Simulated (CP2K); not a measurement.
# NEXAFS of tert-butanol from linear-response TDDFT, part 2 of 2

Aim: the absorption lines of gas-phase tert-butanol (O K edge), atom by atom, and how they depend on functional, basis and the core-level correction.

CP2K 2026.2; core excitations of tert-butanol by linear-response TDDFT with core-valence separation.

So far. Step 4 (GW2X correction, O K edge): Against PBEh(45%) in aug-cc-pVDZ, the leading line moves by +5.20 eV, to 535.27 eV. Step 5 (Another functional, O K edge): Against PBEh(45%) in aug-cc-pVDZ, the leading line moves by +2.72 eV, to 532.79 eV.

**6. Another basis, O K edge**

Level of this step: core excitations by linear-response TDDFT with core-valence separation, all-electron GAPW, PBEh(45%) (CP2K).

Changed: basis from aug-cc-pVDZ to pc-2.

run.inp

```
&GLOBAL
  PROJECT mol
  RUN_TYPE ENERGY
  PRINT_LEVEL LOW
  PREFERRED_DIAG_LIBRARY SCALAPACK
&END GLOBAL
&FORCE_EVAL
  &DFT
    BASIS_SET_FILE_NAME EMSL_BASIS_SETS
    POTENTIAL_FILE_NAME POTENTIAL
    AUTO_BASIS RI_XAS MEDIUM
    CHARGE 0
    &MGRID
      CUTOFF 300
      REL_CUTOFF 50
      NGRIDS 5
    &END MGRID
    &QS
      METHOD GAPW
    &END QS
    &POISSON
      PERIODIC NONE
      PSOLVER WAVELET
    &END POISSON
    &SCF
      SCF_GUESS ATOMIC
      EPS_SCF 1.0E-07
      MAX_SCF 60
    &END SCF
    &XC
      &XC_FUNCTIONAL
        &HYB_GGA_XC_PBEH
          _BETA 0.45
        &END HYB_GGA_XC_PBEH
      &END XC_FUNCTIONAL
      &HF
        FRACTION 0.45
        &MEMORY
          MAX_MEMORY 6000
        &END MEMORY
      &END HF
    &END XC
    &XAS_TDP
      &DONOR_STATES
        DEFINE_EXCITED BY_INDEX
        ATOM_LIST 5
        STATE_TYPES 1s
        N_SEARCH 5
        LOCALIZE
      &END DONOR_STATES
      TAMM_DANCOFF T
      N_EXCITED 30
      GRID O 150 200
      &KERNEL
        RI_REGION 3
        &XC_FUNCTIONAL
          &HYB_GGA_XC_PBEH
            _BETA 0.45
          &END HYB_GGA_XC_PBEH
        &END XC_FUNCTIONAL
        &EXACT_EXCHANGE
          FRACTION 0.45
        &END EXACT_EXCHANGE
      &END KERNEL
    &END XAS_TDP
    &LOCALIZE
    &END LOCALIZE
  &END DFT
  &SUBSYS
    &CELL
      ABC 13 13 13
      PERIODIC NONE
    &END CELL
    &TOPOLOGY
      &CENTER_COORDINATES
      &END CENTER_COORDINATES
    &END TOPOLOGY
    &COORD
      C    -0.169015   -1.380706   -0.431951
      C    -0.098728    0.008136    0.214276
      C    -0.600225    1.093712   -0.743376
      C     1.320800    0.317448    0.686628
      O    -0.903908    0.020566    1.429343
      H     0.466620   -1.433810   -1.327460
      H     0.167140   -2.147269    0.278631
      H    -1.197970   -1.621312   -0.738562
      H    -0.563500    2.074560   -0.251303
      H     0.017081    1.136176   -1.652028
      H    -1.638121    0.898533   -1.052015
      H     2.016290    0.329105   -0.163247
      H     1.658391   -0.438661    1.407130
      H     1.350224    1.299861    1.175811
      H    -1.825080   -0.156339    1.168123
    &END COORD
    &KIND C
      BASIS_SET pc-2
      POTENTIAL ALL
    &END KIND
    &KIND O
      BASIS_SET pc-2
      POTENTIAL ALL
    &END KIND
    &KIND H
      BASIS_SET pc-2
      POTENTIAL ALL
    &END KIND
  &END SUBSYS
&END FORCE_EVAL
```

Command:

```bash
> OMP_NUM_THREADS=2 cp2k.psmp -i run.inp -o run.out
```

Numbers of over 12 decimals in the logs are rounded to 6 here.

Log:

```text
 [... SCF ...]
 Total energy:                                              -233.520205
 [...]
  # Start of calculations for donor state of type 1s for atom   5 of kind O
    The following localized MO(s) have been associated with the donor state(s)
    based on the overlap with the components of a minimal STO basis:
                                             Spin   MO index     overlap(sum)
                                                1          1          0.99929
    The next best overlap for spin 1 is 0.00000 for MO with index    1
    Mulliken population analysis retricted to the associated MO(s) yields:
                                                  Spin  MO index     charge
                                                     1         1      1.000
    Calculations done:
    First singlet XAS excitation energy (eV):                529.607229
  !===========================================================================!
  !     End of TDDFPT driven X-rays absorption spectroscopy calculations      !
  !===========================================================================!
 ENERGY| Total FORCE_EVAL ( QS ) energy [hartree]           -233.520205
```

Elapsed: 2.6 min, on 2 threads of Intel Xeon Platinum 8488C (Sapphire Rapids), shared host; peak memory 4.1 GiB; 4.7 min of CPU time.

Against PBEh(45%) in aug-cc-pVDZ, the leading line moves by -0.46 eV, to 529.61 eV; the strength of O5's goes from 0.0178 to 0.0214.

```
                  atom  energy (eV)  states  strength, one atom
O5 (bonded to C and H)       529.61       1              0.0214
                             531.30       1              0.0346
                             531.95       1              0.0032
                             532.54       1              0.0041
```

**7. Scalar relativity, O K edge**

Changed: relativity from none to ZORA.

run.inp

```
&GLOBAL
  PROJECT mol
  RUN_TYPE ENERGY
  PRINT_LEVEL LOW
  PREFERRED_DIAG_LIBRARY SCALAPACK
&END GLOBAL
&FORCE_EVAL
  &DFT
    BASIS_SET_FILE_NAME EMSL_BASIS_SETS
    POTENTIAL_FILE_NAME POTENTIAL
    AUTO_BASIS RI_XAS MEDIUM
    CHARGE 0
    &MGRID
      CUTOFF 300
      REL_CUTOFF 50
      NGRIDS 5
    &END MGRID
    &QS
      METHOD GAPW
    &END QS
    &POISSON
      PERIODIC NONE
      PSOLVER WAVELET
    &END POISSON
    &SCF
      SCF_GUESS ATOMIC
      EPS_SCF 1.0E-07
      MAX_SCF 60
    &END SCF
    &RELATIVISTIC
      METHOD ZORA
      ZORA_TYPE MP
      TRANSFORMATION ATOM
    &END RELATIVISTIC
    &XC
      &XC_FUNCTIONAL
        &HYB_GGA_XC_PBEH
          _BETA 0.45
        &END HYB_GGA_XC_PBEH
      &END XC_FUNCTIONAL
      &HF
        FRACTION 0.45
        &MEMORY
          MAX_MEMORY 6000
        &END MEMORY
      &END HF
    &END XC
    &XAS_TDP
      &DONOR_STATES
        DEFINE_EXCITED BY_INDEX
        ATOM_LIST 5
        STATE_TYPES 1s
        N_SEARCH 5
        LOCALIZE
      &END DONOR_STATES
      TAMM_DANCOFF T
      N_EXCITED 30
      GRID O 150 200
      &KERNEL
        RI_REGION 3
        &XC_FUNCTIONAL
          &HYB_GGA_XC_PBEH
            _BETA 0.45
          &END HYB_GGA_XC_PBEH
        &END XC_FUNCTIONAL
        &EXACT_EXCHANGE
          FRACTION 0.45
        &END EXACT_EXCHANGE
      &END KERNEL
    &END XAS_TDP
    &LOCALIZE
    &END LOCALIZE
  &END DFT
  &SUBSYS
    &CELL
      ABC 13 13 13
      PERIODIC NONE
    &END CELL
    &TOPOLOGY
      &CENTER_COORDINATES
      &END CENTER_COORDINATES
    &END TOPOLOGY
    &COORD
      C    -0.169015   -1.380706   -0.431951
      C    -0.098728    0.008136    0.214276
      C    -0.600225    1.093712   -0.743376
      C     1.320800    0.317448    0.686628
      O    -0.903908    0.020566    1.429343
      H     0.466620   -1.433810   -1.327460
      H     0.167140   -2.147269    0.278631
      H    -1.197970   -1.621312   -0.738562
      H    -0.563500    2.074560   -0.251303
      H     0.017081    1.136176   -1.652028
      H    -1.638121    0.898533   -1.052015
      H     2.016290    0.329105   -0.163247
      H     1.658391   -0.438661    1.407130
      H     1.350224    1.299861    1.175811
      H    -1.825080   -0.156339    1.168123
    &END COORD
    &KIND C
      BASIS_SET aug-cc-pVDZ
      POTENTIAL ALL
    &END KIND
    &KIND O
      BASIS_SET aug-cc-pVDZ
      POTENTIAL ALL
    &END KIND
    &KIND H
      BASIS_SET aug-cc-pVDZ
      POTENTIAL ALL
    &END KIND
  &END SUBSYS
&END FORCE_EVAL
```

Log:

```text
 [... SCF ...]
 Total energy:                                              -233.613731
 [...]
  # Start of calculations for donor state of type 1s for atom   5 of kind O
    The following localized MO(s) have been associated with the donor state(s)
    based on the overlap with the components of a minimal STO basis:
                                             Spin   MO index     overlap(sum)
                                                1          1          0.99343
    The next best overlap for spin 1 is 0.00000 for MO with index    1
    Mulliken population analysis retricted to the associated MO(s) yields:
                                                  Spin  MO index     charge
                                                     1         1      0.993
    Calculations done:
    First singlet XAS excitation energy (eV):                531.019524
  !===========================================================================!
  !     End of TDDFPT driven X-rays absorption spectroscopy calculations      !
  !===========================================================================!
 ENERGY| Total FORCE_EVAL ( QS ) energy [hartree]           -233.613731
```

Wall time 92 s (2 threads); peak memory 2.1 GiB.

Against PBEh(45%) in aug-cc-pVDZ, the leading line moves by +0.95 eV, to 531.02 eV.

**8. The O K edge level by level**

```
           level  exact exchange (%)  O5 (eV)
       PBEh(45%)                  45   530.07
       BHandHLYP                  50   532.79
PBEh(45%) + GW2X                  45   535.27
```

Leading lines.

**9. Results**

```
O 1s ionisation energy, PBEh(45%) + GW2X  : O5 538.05 eV
O K edge, leading lines, PBEh(45%) + GW2X : O5 535.27 eV
```

ZORA raises the O K line by 0.95 eV in this basis. At the O K edge the leading line of O5 moves from 530.1 eV (PBEh(45%)) to 532.8 eV (BHandHLYP); with GW2X it lies at 535.3 eV (PBEh(45%)). Lines are vertical, at one geometry, with no vibrational structure. GW2X ionisation energies and lines can be off by 1 to 2 eV either way, and a good line position may hide errors that cancel. These values hold no scalar relativity, about 0.4 eV for O 1s. Rydberg lines, and the discretised continuum above threshold, depend on the basis and the box.

[Banner, clock and machine lines of the logs are left out without a mark of their own.]

[Logs are printed without paths, hosts, clocks, repeated set-up lines and the standing remarks that a program may print on its own settings, such as how far it seeks lower states.]

[Hosts, paths, dates, database ids (printed as entryN), source tags and the programs' standing remarks are cut or masked in the printed files.]
